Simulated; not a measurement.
## λ, α²F and ρ(T) of Ni(100) film of 2 layers

The plan: relax Ni(100) film of 2 layers, check its phonons, and, if the lattice is stable, compute its Eliashberg function and ρ(T).

Program: an electronic-structure code. Level of theory: DFT PBEsol, scalar-relativistic, plane waves, PAW. Results are calculated unless marked as measured.

## 1. Set-up

The cell holds 2 atoms: 2 Ni. Its edges and angles: a = 2.489 Å, b = 2.489 Å, c = 12.760 Å, α = 90.0°, β = 90.0°, γ = 90.0°. It derives from Ni. Vacuum lies along c.

## 2. Rough relaxation

The start is far from rest, so a relaxation with loose thresholds does the first part.

Contents of input.yaml:

```yaml
crystal:
  lattice:
    - [2.48902, 0.0, 0.0]
    - [0.0, 2.48902, 0.0]
    - [0.0, 0.0, 12.76]
  atoms:
    - { symbol: Ni, position: [0.0, 0.0, 0.43103448], spin: 0.85 }
    - { symbol: Ni, position: [0.5, 0.5, 0.56896552], spin: 0.85 }
  periodic: [true, true, false]
kpoints:
  mp_grid: { grid: [8, 8, 1] }
hamiltonian:
  xc: pbesol
scf:
  occupations: { method: gaussian, width: 0.1 }
output:
  forces: true
  stress: true
  eigenvalues: true
  populations: true
magnetization:
  spin_polarized: true
relax:
  adjacent_minimum: "off"
  f_tol: 0.05
  max_steps: 80
  cell: { stress_2d_tol: 0.02 }
```

Started as:

```bash
$ dft run input.yaml --threads 4 --pin off --max-ram 16384MiB --backend cpu --events-out ev --progress --plain --runs-dir out
```

Numbers of over 12 decimals in the logs are rounded to 6 here.

The log of the run:

```text
Warning: crystal.periodic: the lattice vector that does not repeat stood 0.000° off the slab's normal, 12.760 Å along it as the deck builds it. The run solves the slab on a vector along the normal, 27.320 Å long, with every atom where it was (on the deck's vector they left 11.00 Å outside them, and the widest stretch free of ions among them is 1.76 Å). A fractional position that the run reports is one of the run's ce [...]
The last accepted step is kept in <dir> (removed where the run ends without a failure and the disk answers)
crystal.periodic: the lattice vector that does not repeat stood 0.000° off the slab's normal, 12.760 Å along it as the deck builds it. The run solves the slab on a vector along the normal, 27.320 Å long, with every atom where it was (on the deck's vector they left 11.00 Å outside them, and the widest stretch free of ions among them is 1.76 Å). A fractional position that the run reports is one of the run's cell, which [...]
Engine: dft, aarch64-unknown-linux-gnu
Pseudopotentials: kind: paw
Pseudopotential: Ni, paw, valence charge 18, recommended cutoff 420 eV (normal), Ni.paw
Functional definition: PBEsol
  exchange = pbesol_x
  correlation = pbesol_c
Crystal: 2 atoms, lattice volume = 169.253 Å³
Basis set: ecut = 420 eV, 3283 PW (Γ), exchange–correlation on 36×36×384 points (8 copies of the dense FFT grid, shifted against one another)
Bands: 23, of which v1, the nominal top of the filled ones, is band 18 counted from 1 (17 counted from 0)
Symmetry: 16 space group operations
Space group: P4/nmm (ITA 129), of the structure as read, at distance tolerance 5.5e-5 Å
Magnetic group: BNS 129.411 (UNI 1071), of the structure as read, at distance tolerance 5.5e-5 Å
k-points: 15 of 64
Non-local potential: Ni, projectors of the file, l = 0: 3, l = 1: 2, l = 2: 3, l = 3: 1
PAW form: soft (Blöchl's): semilocal exchange-correlation on the pseudo side does not see the compensation charge
PAW frozen core: Ni, regenerated for the run's functional, and the local potential with it (the file was generated under x = pbe(κ = 0.804, μ = 0.219515), c = pbe(β = 0.066725))
PAW one-centre angular grid: Ni, 590 points (default); XC on 64 Gauss nodes
Initial density: superposition of atomic densities (neutral atoms: chi_scale 0, normalization atom)
Starting moments: Σ|m| = 1.7 μB on 2 of 2 sites
Initial wavefunctions: pseudopotential atomic-orbital guess
Functional: x = pbesol(κ = 0.804, μ = 0.123457), c = pbesol(β = 0.046)
SCF iter   1: F=—  HF=-11605.888468 eV  |F-HF|=—  |Δ(HF+E_count)|=         —  Δρ=1.11e-2 (↑1.02e-2 ↓1.11e-2)  dr2=1.72e0  dr2_m=9.56e-2  M=1.722 μB ∫|m|=1.812 μB  β_m=0.30  ethr=3.10e-3  ⟨swp⟩=12.8  Hψ=5415  notcnv=0
Mixer restart at iter 1: flushing history
preconditioner: auto → LDOS  [metal: Δε(μ)=0.042 eV  Ē_g=6.641 eV  σ=0.100 eV  W_gap=0.23  n_scr=18 (ndim 8)  ℏωp=12.8 eV  f_vac=0.783  D(μ)=4.96/eV (n_scr^D=20)]
spin=Collinear: LDOS preconditioning applied to the charge; magnetization (m = ρ↑ − ρ↓) channel mixes plain (no charge-response kernel on spin).
SCF iter   2: F=—  HF=-11606.323199 eV  |F-HF|=—  |Δ(HF+E_count)|=   4.35e-1  Δρ=1.26e-2 (↑1.26e-2 ↓4.07e-3)  dr2=4.57e-1  dr2_m=6.66e-2  M=1.752 μB ∫|m|=1.848 μB  β_m=0.40  ethr=3.10e-3  ⟨swp⟩=3.0  Hψ=1357  notcnv=0  defer=12
SCF iter   3: F=—  HF=-11607.303616 eV  |F-HF|=—  |Δ(HF+E_count)|=   9.80e-1  Δρ=4.07e-3 (↑4.07e-3 ↓3.75e-3)  dr2=3.95e-2  dr2_m=1.85e-2  M=1.742 μB ∫|m|=1.869 μB  β_m=0.47  ethr=1.27e-3  ⟨swp⟩=4.5  Hψ=1544  notcnv=0  defer=12
SCF iter   4: F=—  HF=-11607.672638 eV  |F-HF|=—  |Δ(HF+E_count)|=         —  Δρ=6.36e-3 (↑1.86e-3 ↓6.36e-3)  dr2=4.31e-2  dr2_m=2.18e-2  M=1.520 μB ∫|m|=1.714 μB  β_m=0.47  ethr=1.10e-4  ⟨swp⟩=3.3  Hψ=1531  notcnv=0  defer=12
SCF iter   5: F=—  HF=-11607.778969 eV  |F-HF|=—  |Δ(HF+E_count)|=   1.06e-1  Δρ=5.13e-3 (↑2.06e-3 ↓5.13e-3)  dr2=1.91e-2  dr2_m=1.90e-2  M=1.456 μB ∫|m|=1.675 μB  β_m=0.27  ethr=1.10e-4  ⟨swp⟩=3.3  Hψ=1315  notcnv=0  defer=13
SCF iter   6: F=—  HF=-11607.827521 eV  |F-HF|=—  |Δ(HF+E_count)|=   4.86e-2  Δρ=1.55e-3 (↑1.55e-3 ↓6.45e-4)  dr2=2.37e-3  dr2_m=1.03e-3  M=1.441 μB ∫|m|=1.672 μB  β_m=0.49  ethr=5.29e-5  ⟨swp⟩=3.1  Hψ=1497  notcnv=0  defer=13
SCF iter   7: F=—  HF=-11607.829751 eV  |F-HF|=—  |Δ(HF+E_count)|=   2.23e-3  Δρ=9.96e-4 (↑7.19e-4 ↓9.96e-4)  dr2=1.33e-4  dr2_m=1.12e-3  M=1.437 μB ∫|m|=1.670 μB  β_m=0.74  ethr=6.58e-6  ⟨swp⟩=2.8  Hψ=1435  notcnv=0  defer=13
SCF iter   8: F=—  HF=-11607.830044 eV  |F-HF|=—  |Δ(HF+E_count)|=   2.93e-4  Δρ=2.05e-4 (↑8.79e-5 ↓2.05e-4)  dr2=3.54e-5  dr2_m=2.51e-5  M=1.438 μB ∫|m|=1.669 μB  β_m=0.87  ethr=3.69e-7  ⟨swp⟩=2.9  Hψ=1322  notcnv=0  defer=13
SCF iter   9: F=—  HF=-11607.830135 eV  |F-HF|=—  |Δ(HF+E_count)|=   9.09e-5  Δρ=1.55e-4 (↑1.55e-4 ↓1.44e-4)  dr2=3.39e-6  dr2_m=3.42e-5  M=1.438 μB ∫|m|=1.668 μB  β_m=0.94  ethr=9.84e-8  ⟨swp⟩=3.1  Hψ=1347  notcnv=0  defer=14
SCF iter  10: F=—  HF=-11607.830135 eV  |F-HF|=—  |Δ(HF+E_count)|=   8.92e-9  Δρ=5.55e-5 (↑5.19e-5 ↓5.55e-5)  dr2=3.57e-7  dr2_m=4.42e-6  M=1.438 μB ∫|m|=1.668 μB  β_m=0.97  ethr=9.42e-9  ⟨swp⟩=2.5  Hψ=1220  notcnv=0  defer=14
SCF iter  11: F=—  HF=-11607.830135 eV  |F-HF|=—  |Δ(HF+E_count)|=   6.83e-8  Δρ=9.19e-6 (↑6.59e-6 ↓9.19e-6)  dr2=2.69e-8  dr2_m=9.45e-8  M=1.438 μB ∫|m|=1.668 μB  β_m=0.92  ethr=9.92e-10  ⟨swp⟩=2.8  Hψ=1287  notcnv=0  defer=14
SCF iter  12: F=—  HF=-11607.830135 eV  |F-HF|=—  |Δ(HF+E_count)|=   1.58e-8  Δρ=4.03e-7 (↑3.93e-7 ↓4.03e-7)  dr2=1.20e-10  dr2_m=2.22e-10  M=1.438 μB ∫|m|=1.669 μB  β_m=0.96  ethr=7.47e-11  ⟨swp⟩=3.0  Hψ=1260  notcnv=0  defer=14
iter 13 did not close the SCF: its close was put off until two iterations running show no level that it waits for move by more than its bar (scf_convergence_deferred on its scf_iter line)
SCF iter  13: F=-11607.830135 eV  HF=-11607.830135 eV  |F-HF|=1.95e-10  |Δ(HF+E_count)|=   2.81e-9  Δρ=1.47e-7 (↑1.47e-7 ↓1.27e-7)  dr2=2.56e-11  dr2_m=1.71e-11  M=1.438 μB ∫|m|=1.669 μB  β_m=0.98  ethr=1.00e-12  ⟨swp⟩=8.8  Hψ=3718  notcnv=0
SCF iter  14: F=-11607.830135 eV  HF=-11607.830135 eV  |F-HF|=2.91e-11  |Δ(HF+E_count)|=  1.73e-10  Δρ=3.20e-8 (↑3.20e-8 ↓2.65e-8)  dr2=1.89e-12  dr2_m=7.53e-13  M=1.438 μB ∫|m|=1.669 μB  ethr=1.00e-12  ⟨swp⟩=2.0  Hψ=1771  notcnv=0
SCF 1 converged in 14 iterations: F = -11607.830135 eV  dr2 = 1.89e-12
  greatest PAW one-centre occupation: 1.001 electrons in one spin orbital (limit 2), on the Ni atom at site 1 (counted from 0), in its partial waves of l = 1
[...]
relax step   6: F+E_penalty+E_count = -11608.06921692 eV  Δ(F+E_penalty+E_count) = -7.704e-5 eV  max|allowed force component| = 2.247e-4 eV/Å  Δτ_max = 0.0024 Å  P = -0.004 N/m  Ω = 151.064 Å³  energy of the carried Pulay correction = +7.800e-4 eV  fix = [c, alpha, beta]  reactions: c +0.000 N/m  (9 SCF iters, dr2 threshold 5.63e-9 eV, accepted)
[...]
relax step   7: F+E_penalty+E_count = -11608.06783586 eV  Δ(F+E_penalty+E_count) = +1.381e-3 eV  max|allowed force component| = 6.935e-4 eV/Å  Δτ_max = 0.0000 Å  P = +0.020 N/m  Ω = 151.064 Å³  fix = [c, alpha, beta]  reactions: c +0.000 N/m  stress off target by 2.02e-2 N/m on what of the cell is left free  SCF on the basis re-selected at this cell (its energy is not comparable with the rows above)  (11 SCF iters)
[...]
relax step   8: F+E_penalty+E_count = -11608.06783454 eV  Δ(F+E_penalty+E_count) = +1.320e-6 eV  max|allowed force component| = 1.181e-4 eV/Å  Δτ_max = 0.0001 Å  P = +0.001 N/m  Ω = 151.102 Å³  energy of the carried Pulay correction = -2.152e-6 eV  fix = [c, alpha, beta]  reactions: c +0.000 N/m  (6 SCF iters, dr2 threshold 7.35e-10 eV, accepted)
iter 1 solved again at ethr=2.75e-6 eV; its pass at ethr=3.10e-3 eV (dr2=9.92e-4 eV) is discarded
SCF iter   1: F=—  HF=-11608.067833 eV  |F-HF|=—  |Δ(HF+E_count)|=         —  Δρ=2.32e-6 (↑8.52e-7 ↓2.32e-6)  dr2=6.20e-9  dr2_m=9.85e-10  M=1.383 μB ∫|m|=1.569 μB  β_m=0.65  ethr=2.75e-6  ⟨swp⟩=4.6  Hψ=7320  notcnv=0
eigensolver tolerance schedule: the retry pair's looser diagonalisation over-reported the residual by 159994.85 of it (diagonalisation noise at an unbounded share of the residual, at the tolerance the schedule requests for it); recorded, not acted on — ethr = c·dr2/N_el stays at c = 1.0e-1
preconditioner: auto → LDOS  [metal: Δε(μ)=0.058 eV  Ē_g=7.156 eV  σ=0.100 eV  W_gap=0.31  n_scr=12 (ndim 8)  ℏωp=13.5 eV  f_vac=0.797  D(μ)=2.84/eV (n_scr^D=16)]
spin=Collinear: LDOS preconditioning applied to the charge; magnetization (m = ρ↑ − ρ↓) channel mixes plain (no charge-response kernel on spin).
SCF iter   2: F=—  HF=-11608.067837 eV  |F-HF|=—  |Δ(HF+E_count)|=   3.36e-6  Δρ=3.30e-6 (↑2.43e-6 ↓3.30e-6)  dr2=2.53e-8  dr2_m=3.82e-10  M=1.383 μB ∫|m|=1.569 μB  β_m=0.30  ethr=1.72e-11  ⟨swp⟩=7.0  Hψ=3113  notcnv=0
SCF iter   3: F=—  HF=-11608.067837 eV  |F-HF|=—  |Δ(HF+E_count)|=   8.22e-9  Δρ=1.12e-6 (↑5.08e-7 ↓1.12e-6)  dr2=2.27e-9  dr2_m=1.59e-10  M=1.383 μB ∫|m|=1.569 μB  β_m=0.29  ethr=1.72e-11  ⟨swp⟩=3.0  Hψ=1463  notcnv=0
SCF iter   4: F=—  HF=-11608.067837 eV  |F-HF|=—  |Δ(HF+E_count)|=  4.66e-10  Δρ=6.50e-7 (↑2.24e-7 ↓6.50e-7)  dr2=6.45e-10  dr2_m=8.90e-11  M=1.383 μB ∫|m|=1.569 μB  β_m=0.65  ethr=6.30e-12  ⟨swp⟩=2.6  Hψ=1120  notcnv=0
SCF iter   5: F=—  HF=-11608.067837 eV  |F-HF|=—  |Δ(HF+E_count)|=  1.40e-10  Δρ=3.85e-7 (↑1.24e-7 ↓3.85e-7)  dr2=1.86e-10  dr2_m=5.40e-11  M=1.383 μB ∫|m|=1.569 μB  β_m=0.62  ethr=1.79e-12  ⟨swp⟩=3.0  Hψ=1380  notcnv=0
SCF iter   6: F=—  HF=-11608.067837 eV  |F-HF|=—  |Δ(HF+E_count)|=  2.07e-10  Δρ=3.31e-7 (↑9.13e-8 ↓3.31e-7)  dr2=1.25e-10  dr2_m=2.86e-11  M=1.383 μB ∫|m|=1.569 μB  β_m=0.81  ethr=1.00e-12  ⟨swp⟩=1.5  Hψ=749  notcnv=0
SCF iter   7: F=—  HF=-11608.067837 eV  |F-HF|=—  |Δ(HF+E_count)|=  2.46e-10  Δρ=1.51e-7 (↑5.36e-8 ↓1.51e-7)  dr2=2.93e-11  dr2_m=7.82e-12  M=1.383 μB ∫|m|=1.569 μB  β_m=0.56  ethr=1.00e-12  ⟨swp⟩=2.6  Hψ=1066  notcnv=0
SCF iter   8: F=—  HF=-11608.067837 eV  |F-HF|=—  |Δ(HF+E_count)|=  5.82e-11  Δρ=9.37e-8 (↑2.94e-8 ↓9.37e-8)  dr2=9.74e-12  dr2_m=1.90e-12  M=1.383 μB ∫|m|=1.569 μB  β_m=0.73  ethr=1.00e-12  ⟨swp⟩=1.4  Hψ=758  notcnv=0
SCF iter   9: F=—  HF=-11608.067837 eV  |F-HF|=—  |Δ(HF+E_count)|=  1.27e-11  Δρ=3.84e-8 (↑1.64e-8 ↓3.84e-8)  dr2=1.85e-12  dr2_m=2.21e-13  M=1.383 μB ∫|m|=1.569 μB  β_m=0.65  ethr=1.00e-12  ⟨swp⟩=1.4  Hψ=772  notcnv=0
SCF iter  10: F=-11608.067837 eV  HF=-11608.067837 eV  |F-HF|=1.07e-10  |Δ(HF+E_count)|=  5.09e-11  Δρ=2.12e-8 (↑2.12e-8 ↓1.94e-8)  dr2=1.30e-12  dr2_m=5.24e-15  M=1.383 μB ∫|m|=1.569 μB  ethr=1.00e-12  ⟨swp⟩=10.5  Hψ=4794  notcnv=0
SCF 9 converged in 10 iterations: F = -11608.067837 eV  dr2 = 1.30e-12
relax step   9: F+E_penalty+E_count = -11608.06783668 eV  Δ(F+E_penalty+E_count) = -2.141e-6 eV  max|allowed force component| = 1.213e-4 eV/Å  Δτ_max = 0.0000 Å  P = +0.001 N/m  Ω = 151.102 Å³  fix = [c, alpha, beta]  reactions: c +0.000 N/m  stress off target by 8.27e-4 N/m on what of the cell is left free  SCF on the basis re-selected at this cell (its energy is not comparable with the rows above)  (10 SCF iters)
basis re-selected at this cell: Δ(F+E_penalty+E_count) = -2.141e-6 eV, ΔP = -0.000 N/m vs the last step (what re-selecting the basis moved, of the pressure what is left beyond the Pulay correction that the steps carried, after the strain that the cell walked since its last selection, with what the two solves' SCF thresholds leave and, on support functions, any second-order correction that the steps lacked; it is no m [...]
SCF converged after 10 iterations
Magnetization: 1.3825 μB (18.6913 up, 17.3087 down)
Absolute magnetization: 1.5704 μB (∫|ρ↑−ρ↓|, with the PAW one-centre terms)
Spin contamination: 0.0175 ħ² per cell (⟨S²⟩ above its minimum at these occupations)
Per-site moments (μB) at R_I (Å): [(0.733867, 0.970104), (0.733867, 0.970104)]
Free energy (F): -11608.067837 eV
Harris-Foulkes:  -11608.067837 eV  (|F-HF|=1.07e-10)
Internal energy: -11608.053646 eV  (E = F + TS)
E sigma→0 (E₀):  -11608.060741 eV
Entropy (-TS):   -0.014191 eV (-7.095 meV/atom)
Fermi energy:    -5.222268 eV
--- Per-component energies (eV) ---
  E_band       = -1400.062707
  E_kinetic    = 565.670845
  E_local      = -129263.876744  (includes V_loc(G=0)·N_el)
  E_nonlocal   = 1278.540407
  E_hartree    = 63644.659515
  E_xc         = -166.871551
  E_vxc        = -215.855718  (∫ρ·V_xc dr)
  E_paw        = -3193.777530  (= ΣΔE_a)
  E_vpaw       = -1053.861349  (= ΣTr[D̂ρ^β])
  E_aug_tail   = 0.000963  (compensation charges beyond the density's cutoff)
  E_ewald      = 55527.205871
  E_core_change = 0.394578  (= ΣΔE_core)
  E_smearing   = -0.014191  (= −TS)
  E_closure    = 0.000000  (closes the sum)
  Σ components = -11608.067837   (vs F -11608.067837, Δ=0.00e0)
--- Forces (eV/Å), atoms counted from 1 ---
  atom   1  Ni    -0.00000000     0.00000000    -0.00012133
  atom   2  Ni    -0.00000000     0.00000000     0.00012133
  max |Σ_I F_I| component: 1.01e-28 eV/Å
--- 2D stress c σ (N/m, compression-positive) ---
        0.000827       0.000000       0.000000
        0.000000       0.000827       0.000000
        0.000000       0.000000       0.000000
  P = ½ c Tr σ = 0.0008 N/m
--- Band table (eV; the first three rows and the last of 30) ---
  k-point 0 ↑: bands = [... 14 lower, -6.8841, -6.6350, -6.0328, -5.7472, -5.7472, -5.6370, -4.0689, -0.2572, ... 1 higher]
  k-point 1 ↑: bands = [... 14 lower, -6.8463, -6.3220, -6.2500, -6.0372, -5.7636, -5.6796, -3.1621, 0.1518, ... 1 higher]
  k-point 2 ↑: bands = [... 14 lower, -6.9375, -6.6339, -6.4414, -5.9853, -5.6646, -5.0417, -1.4534, 1.3661, ... 1 higher]
  k-point 14 ↓: bands = [... 14 lower, -5.2719, -5.2719, -4.3045, -4.3045, 0.3150, 0.3150, 5.5359, 5.5359, ... 1 higher]
--- Relaxed structure (7 steps of the walk, 7 accepted, 2 SCFs on fresh bases) ---
  F+E_penalty+E_count = -11608.06783668 eV   max|allowed force component| = 1.213e-4 eV/Å   (the final SCF, on the basis selected at the relaxed cell)
  cell:  # Å, volume = 151.1018 Å³
    - [2.351768, 0, 0.0]
    - [0, 2.351768, 0.0]
    - [0.0, 0.0, 27.3200001408]
  atoms:
    - { symbol: Ni, position: [0.0, 0.0, 0.202237] }
    - { symbol: Ni, position: [0.5, 0.5, 0.264820] }
--- Löwdin populations: 2 sites ---
  site symbol       q [e]    m [muB]
     0     Ni     17.7915     0.7234
     1     Ni     17.7915     0.7234
  spilling = 0.011584 (of n_electrons = 36.000000)
```

Elapsed: 26 s, on 4 threads of Arm Neoverse V1, shared host; peak memory 0.51 GiB; 99 s of CPU time.

The steps of the relaxation:

```csv
step,energy less that of the first step (eV),largest force component (eV/Å),volume (Å³)
1,0.0000,1.0572,169.25
2,-0.1669,0.5613,161.42
3,-0.2292,0.3524,149.08
4,-0.2387,0.0513,151.66
5,-0.2390,0.0194,151.33
6,-0.2391,0.0002,151.06
7*,-0.2377,0.0007,151.06
8,-0.2377,0.0001,151.10
9*,-0.2377,0.0001,151.10
```

Relaxation steps marked * repeat the geometry before them on a plane-wave basis chosen anew for their cell, so energy and pressure can jump there.

Forces are held to the 16 operations that the run works with; a distortion that breaks them can't arise in this run.

```csv
cell as run,before,after,change
a (Å),2.489,2.352,-5.5 %
b (Å),2.489,2.352,-5.5 %
```

The atoms that moved most (Å, along periodic axes as changes of fractional coordinates times the final cell, across vacuum about the mean position):

```csv
atom,dx,dy,dz,length
Ni1,0.000,0.000,0.025,0.025
Ni2,0.000,0.000,-0.025,0.025
```

The relaxed structure:

```cif
data_structure
_symmetry_space_group_name_H-M 'P 1'
_symmetry_Int_Tables_number 1
_cell_length_a 2.3518
_cell_length_b 2.3518
_cell_length_c 27.3200
_cell_angle_alpha 90.000
_cell_angle_beta 90.000
_cell_angle_gamma 90.000
_cell_volume 151.10
loop_
_atom_site_label
_atom_site_type_symbol
_atom_site_fract_x
_atom_site_fract_y
_atom_site_fract_z
_atom_site_occupancy
Ni1 Ni 0.00000 0.00000 0.20224 1
Ni2 Ni 0.50000 0.50000 0.26482 1
```

This step gave:

```yaml
magnetization: 1.383 μB
absolute_magnetization: 1.570 μB
site_moments: 0.7339, 0.7339 μB
metallic_on_mesh: yes
gap_on_the_k_mesh: 0 eV
```

The relaxation ends with a largest force component of 1.2e-4 eV/Å.

## 3. Relaxing cell and atoms

The structure is brought to rest under this functional.

Contents of input.yaml:

```yaml
crystal:
  lattice:
    - [2.3517682709, 0.0, 0.0]
    - [0.0, 2.3517682709, 0.0]
    - [0.0, 0.0, 27.3200001408]
  atoms:
    - { symbol: Ni, position: [0.0, 0.0, 0.2022373749], spin: 0.81 }
    - { symbol: Ni, position: [0.5, 0.5, 0.2648197237], spin: 0.81 }
  periodic: [true, true, false]
kpoints:
  mp_grid: { grid: [12, 12, 1] }
hamiltonian:
  xc: pbesol
scf:
  occupations: { method: gaussian, width: 0.1 }
output:
  forces: true
  stress: true
  eigenvalues: true
  populations: true
  write_density: true
  write_potential: true
  elf: true
  volumetric_format: npy
magnetization:
  spin_polarized: true
relax:
  adjacent_minimum: "off"
  f_tol: 0.005
  max_steps: 80
  cell: { stress_2d_tol: 0.02 }
```

The log of the run:

```text
[the first part of the log is left out]
  E_ewald      = 55555.315900
  E_core_change = 0.394578  (= ΣΔE_core)
  E_smearing   = -0.015662  (= −TS)
  E_closure    = 0.000000  (closes the sum)
  Σ components = -11608.065827   (vs F -11608.065827, Δ=0.00e0)
--- Forces (eV/Å), atoms counted from 1 ---
  atom   1  Ni     0.00000000     0.00000000    -0.00024935
  atom   2  Ni     0.00000000     0.00000000     0.00024935
  max |Σ_I F_I| component: 1.01e-28 eV/Å
--- 2D stress c σ (N/m, compression-positive) ---
       -0.000360       0.000000       0.000000
        0.000000      -0.000360       0.000000
        0.000000       0.000000       0.000000
  P = ½ c Tr σ = -0.0004 N/m
--- Band table (eV; the first three rows and the last of 56) ---
[...]
--- Relaxed structure (3 steps of the walk, 3 accepted, 1 SCFs on fresh bases) ---
[...]
cell:  # Å, volume = 151.0348 Å³
    - [2.351247, 0, 0.0]
    - [0, 2.351247, 0.0]
    - [0.0, 0.0, 27.3200001408]
  atoms:
    - { symbol: Ni, position: [0.0, 0.0, 0.202243] }
    - { symbol: Ni, position: [0.500000, 0.500000, 0.264814] }
--- Löwdin populations: 2 sites ---
  site symbol       q [e]    m [muB]
     0     Ni     17.7929     0.7138
     1     Ni     17.7929     0.7138
  spilling = 0.011508 (of n_electrons = 36.000000)
```

Run time: 18 s. Hardware: 4 threads; peak memory 0.54 GiB.

Little changed from the start: no atom moved by 0.005 Å and no cell edge by 0.1 %.

This step gave:

```yaml
magnetization: 1.364 μB
absolute_magnetization: 1.539 μB
site_moments: 0.7212, 0.7212 μB
```

Spin density in the ca plane at fractional y = 0.000, with atoms of Ni within 0.2 Å of it.

Values in e/Å³, 5 rows by 16 columns, each cell a mean:
```
0.0 0.0 0.0 0.0 0.0 0.7 0.0 0.0 0.0 0.0 0.0 0.0 0.0 0.0 0.0 0.0
0.0 0.0 0.0 0.0 0.0 0.0 0.0 0.0 0.0 0.0 0.0 0.0 0.0 0.0 0.0 0.0
0.0 0.0 0.0 0.0 0.0 0.0 0.0 0.0 0.0 0.0 0.0 0.0 0.0 0.0 0.0 0.0
0.0 0.0 0.0 0.0 0.0 0.2 0.0 0.0 0.0 0.0 0.0 0.0 0.0 0.0 0.0 0.0
0.0 0.0 0.0 0.0 0.0 1.2 0.1 0.0 0.0 0.0 0.0 0.0 0.0 0.0 0.0 0.0
```
Columns run along c (16.0 Å, from fractional 0.00 to 0.59 of the cell), rows up along a (2.4 Å). Atoms in or near the plane, at fractional coordinates: Ni at (0.20, 0.00).

Valence density in the ca plane at fractional y = 0.000, with atoms of Ni within 0.2 Å of it. It is the smooth field of the valence electrons, not physical close to the nuclei.

Values in e/Å³, 5 rows by 16 columns, each cell a mean:
```
 0  0  0  0  0 15  2  0  0  0  0  0  0  0  0  0
 0  0  0  0  0  1  0  0  0  0  0  0  0  0  0  0
 0  0  0  0  0  0  0  0  0  0  0  0  0  0  0  0
 0  0  0  0  0  4  1  0  0  0  0  0  0  0  0  0
 0  0  0  0  0 26  2  0  0  0  0  0  0  0  0  0
```
Columns run along c (16.0 Å, from fractional 0.00 to 0.59 of the cell), rows up along a (2.4 Å). Atoms in or near the plane, at fractional coordinates: Ni at (0.20, 0.00).

Electrostatic potential energy in the ca plane at fractional y = 0.000, with atoms of Ni within 0.2 Å of it. With pseudopotentials it is smooth inside the atoms' cores, unlike the true potential.

Values in eV, 5 rows by 16 columns, each cell a mean:
```
  0   0   0   0  -8 -47 -20  -3  -1   0   0   0   0   0   0   0
  0   0   0   0  -3 -22  -9  -6  -2   0   0   0   0   0   0   0
  0   0   0   0  -2  -9  -6  -7  -2   0   0   0   0   0   0   0
  0   0   0   0  -5 -36 -13  -5  -1   0   0   0   0   0   0   0
  0   0   0   0 -10 -48 -23  -2  -1   0   0   0   0   0   0   0
```
Columns run along c (16.0 Å, from fractional 0.00 to 0.59 of the cell; values clipped at the 3rd and 97th percentile), rows up along a (2.4 Å). Atoms in or near the plane, at fractional coordinates: Ni at (0.20, 0.00).

[end of part 1 of 5]

[Logs are printed without paths, hosts, clocks, repeated set-up lines and the standing remarks that a program may print on its own settings, such as how far it seeks lower states.]

[Hosts, paths, dates, database ids (printed as entryN), source tags and the programs' standing remarks are cut or masked in the printed files.]
